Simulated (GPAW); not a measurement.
## A GW run on TlCl (honeycomb monolayer) in GPAW, with inputs changed

Aim: change inputs of a GW run on TlCl (honeycomb monolayer) and see what moves.

Program: GPAW 26.7.0. Level of theory: LDA and many-body steps on it, plane waves. Results are calculated unless marked as measured.

### 1. Starting point

The cell holds 2 atoms: 1 Tl and 1 Cl. Its edges and angles: a = 3.901 Å, b = 3.901 Å, c = 11.400 Å, α = 90.0°, β = 90.0°, γ = 120.0°. Vacuum lies along c.

Coordinates:

```xyz
2
Lattice="3.9009 0.0000 0.0000 -1.9505 3.3783 0.0000 0.0000 0.0000 11.4000" Properties=species:S:1:pos:R:3
Tl    0.0000    2.2522    4.8829
Cl    1.9505    1.1261    6.5185
```

The structure was relaxed with LDA. The runs that relaxed it are not among those shown. Spin-orbit coupling is left out unless a step names it.

### 2. Base

This step: GPAW 26.7.0; G0W0 on LDA, plane waves, PAW.

G0W0 replaces the xc potential by the self-energy, built once from these orbitals. Only a window of levels is corrected, while the sums run over the empty bands that the input names.

The input, run.py:

```python
import json
import numpy as np
from gpaw.mpi import world
from gpaw.response.g0w0 import G0W0

gw = G0W0('full.gpw',
    filename='gw',
    kpts=[0, 4, 6],
    bands=(8, 12),
    ecut=24,
    nbands=40,
    truncation='2D',
    integrate_gamma='sphere',
    q0_correction=True,
    frequencies={'type': 'nonlinear', 'domega0': 0.15, 'omega2': 15.0},
    eta=0.1,
    nblocksmax=True)
gw.calculate()
res = {mode: {k: v for k, v in r.items() if k != 'sigma_eskwn'}
       for mode, r in gw.all_results.items()}

if world.rank == 0:
    with open('result.json', 'w') as f:
        json.dump(res, f, default=lambda x: x.tolist())
```

On the command line:

```bash
> mpirun -n 4 gpaw python run.py
```

Numbers of over 12 decimals in the logs are rounded to 6 here.

Log:

```text
Using integrator: PointIntegrator
NonLinearFrequencyDescriptor(from 0.000 to 36.995 eV, 123 points)
Nonperiodic BCs:  [False False  True]
Using integrator: PointIntegrator
NonLinearFrequencyDescriptor(from 0.000 to 36.995 eV, 123 points)
Nonperiodic BCs:  [False False  True]
Applying analytical 2D correction to W:
    Evaluating Gamma point contribution to W on a 19x19x1 grid
  ___  _ _ _
 |   || | | |
 | | || | | |
 |__ ||_____|
 |___|

BZ k-points: Symmetries present (total): 6

  [... matrices ...]
36 k-points: 6 x 6 x 1 Monkhorst-Pack grid + [1/12,1/12,0.000000]
7 k-points in the irreducible part of the Brillouin zone
       k-points in crystal coordinates                weights
   0:     0.00000000    0.00000000    0.00000000          1/36
   1:     0.16666667    0.00000000    0.00000000          6/36
   2:     0.33333333   -0.16666667    0.00000000          6/36
   3:     0.33333333    0.00000000    0.00000000          6/36
   4:     0.33333333    0.33333333    0.00000000          2/36
   5:     0.50000000    0.33333333    0.00000000         12/36
   6:     0.50000000    0.50000000    0.00000000          3/36

Distributing spins, k-points and bands (1 x 3 x 4) over 1 process
Number of blocks: 4

Quasi particle states:
k-points (IBZ indices): [0, 4, 6]
Band range: (8, 12)
  [... matrices ...]
Computational parameters:
Plane wave cut-off: 24 eV
Number of bands: 40
Coulomb cutoff: 2D
Broadening: 0.1 eV

fxc modes: GW
Kernel: RPA
Using full-frequency real axis integration
Summing all q:

Calculating screened Coulomb potential
2D Coulomb truncation
NonLinearFrequencyDescriptor(from 0.000 to 36.995 eV, 123 points)
Removing empty qpoint cache files...

Calculating chi0 body with:
    Ground state adapter containing:
    Number of spins: 1
    Number of kpoints: 36
    Number of irreducible kpoints: 7
    Number of completely occupied states: 10
    Number of partially occupied states: 10
    Occupied states memory: 3.41796875 M / cpu

    Linear response parametrization:
    q_c: [1.3877787807814457e-17, 1.3877787807814457e-17, 0.0]
    Number of frequency points: 123
    Planewave cutoff: 24.0
    Number of bands: 40
    Number of planewaves: 51
    Broadening (eta): 0.1
    comm.size: 4
    kncomm.size: 1
    blockcomm.size: 4

    Memory estimate of potentially large arrays:
        chi0_wGG: 1.220409 M / cpu
Integrating chi0 body.

Symmetries of q_c:
    Direct symmetries (Uq -> q): 6
    Indirect symmetries (TUq -> q): 6
In total 12 allowed symmetries.

  [... matrices ...]
7 groups of equivalent kpoints. 80.555556% reduction.

Integral kind: spectral function
Integrating chi0 head and wings.

Symmetries of q_c:
    Direct symmetries (Uq -> q): 6
    Indirect symmetries (TUq -> q): 6
In total 12 allowed symmetries.

  [... matrices ...]
7 groups of equivalent kpoints. 80.555556% reduction.

Integral kind: spectral function wings

Calculating chi0 body with:
    Ground state adapter containing:
    Number of spins: 1
    Number of kpoints: 36
    Number of irreducible kpoints: 7
    Number of completely occupied states: 10
    Number of partially occupied states: 10
[... the further q-points ...]

Results:
f:      Occupation numbers
eps:     KS-eigenvalues [eV]
vxc:     KS vxc [eV]
exx:     Exact exchange [eV]
sigma:   Self-energies [eV]
dsigma:  Self-energy derivatives
Z:       Renormalization factors
qp:      QP-energies [eV]

k-point 0 (0): (0.000, 0.000, 0.000)                GW
band       f     eps     vxc     exx   sigma  dsigma       Z      qp
                                                                   GW
   8   1.000  -4.049 -17.390 -21.296   2.914  -0.342   0.745  -4.788
   9   1.000  -3.730 -15.081 -18.292   2.193  -0.304   0.767  -4.510
  10   0.000   0.296  -9.262  -5.498  -1.858  -0.192   0.839   1.895
  11   0.000   3.073  -2.925  -1.269  -1.213  -0.131   0.885   3.465

k-point 1 (4): (0.333, 0.333, 0.000)                GW
band       f     eps     vxc     exx   sigma  dsigma       Z      qp
                                                                   GW
   8   1.000  -4.917 -16.033 -20.132   2.948  -0.373   0.728  -5.756
   9   1.000  -3.354 -15.695 -18.031   1.698  -0.267   0.789  -3.858
[...]
k-point 2 (6): (0.500, 0.500, 0.000)                GW
band       f     eps     vxc     exx   sigma  dsigma       Z      qp
                                                                   GW
[...]
9   1.000  -3.592 -15.370 -17.896   1.788  -0.293   0.774  -4.162
  10   0.000  -0.134 -11.175  -7.551  -1.622  -0.229   0.813   1.495
  11   0.000   2.383 -10.629  -6.296  -1.960  -0.248   0.801   4.284
```

The job ended after 15 s (4 MPI ranks of Intel Xeon Platinum 8488C (Sapphire Rapids), shared host; peak memory 1.4 GiB).

Numbers from this step:

| Item | Value |
| --- | --- |
| G0W0 gap on the points computed | 5.353 eV |
| least direct G0W0 gap on the computed points | 5.658 eV |
| Z at the valence top | 0.7894 |
| Z at the conduction bottom | 0.8134 |
| starting gap on the mesh | 3.220 eV |
| k of the valence top | 0.3333, 0.3333, 0 |
| k of the conduction bottom | 0.5, 0.5, 0 |

The gap on the mesh goes from 3.22 eV to 5.35 eV, a correction of +2.13 eV.

### 3. Bands and relbands together

run.py, as its differences from that of step 2:

```diff
@@ -9,4 +9,4 @@
     bands=(8, 12),
-    ecut=24,
-    nbands=40,
+    ecut=32,
+    nbands=61,
     truncation='2D',
@@ -16,3 +16,4 @@
     eta=0.1,
-    nblocksmax=True)
+    nblocksmax=True,
+    relbands=(-1, 1))
 gw.calculate()
```

On the command line:

```bash
> mpirun -n 4 gpaw python run.py
```

Log:

```text
Using integrator: PointIntegrator
NonLinearFrequencyDescriptor(from 0.000 to 44.423 eV, 134 points)
Nonperiodic BCs:  [False False  True]
Using integrator: PointIntegrator
NonLinearFrequencyDescriptor(from 0.000 to 44.423 eV, 134 points)
Nonperiodic BCs:  [False False  True]

--- the script ended with ---
ValueError: Use bands or relbands!
```

Run time: 13 s. Hardware: 4 MPI ranks; peak memory 0.67 GiB.

The run stopped with an error after 13 s.

The program's words: ValueError: Use bands or relbands!

The fault put into this input: bands and relbands together.

### 4. The runs together

Times are wall times on 4 MPI ranks of Intel Xeon Platinum 8488C (Sapphire Rapids), shared host, good to a factor of about two.

```tsv
run	mesh	bands	screening cutoff (eV)	DFT gap (eV)	gap on the mesh (eV)	direct (eV)	time
base	6×6×1	40	24	3.220	5.353	5.658	15 s
```

### 5. Summary of results

```json
{
 "base": "5.353 eV",
 "known limits": "not at the basis limit; no spin-orbit coupling"
}
```

What this shows: Bands and cutoff are finite, so the gap is not at the basis limit. The miss can reach some tenths of an eV and take either sign; the mesh is an error of its own. These stock PAW sets were not made for GW. In the G0W0 run levels were corrected at 3 k points alone, so a gap called «on the mesh» is the least over those, and an edge elsewhere would be missed. Mesh or cutoff lie under what a gap needs, so these runs test behaviour and cost; their gaps are not to be quoted. Where an edge is built on 6p states of lead, bismuth or thallium, scalar-relativistic gaps usually stand too wide, by a few tenths to over one eV. The many-body steps are scalar-relativistic: spin-orbit coupling is not in them.

[Paths, hosts, dates, memory and timing lines, banners, echoed tables and standing remarks are left out of the program output.]

[Logs are printed without paths, hosts, clocks, repeated set-up lines and the standing remarks that a program may print on its own settings, such as how far it seeks lower states.]

[Runs of the session that timed out or met a known fault of the program may be left out.]

[Hosts, paths, dates, database ids (printed as entryN), source tags and the programs' standing remarks are cut or masked in the printed files.]
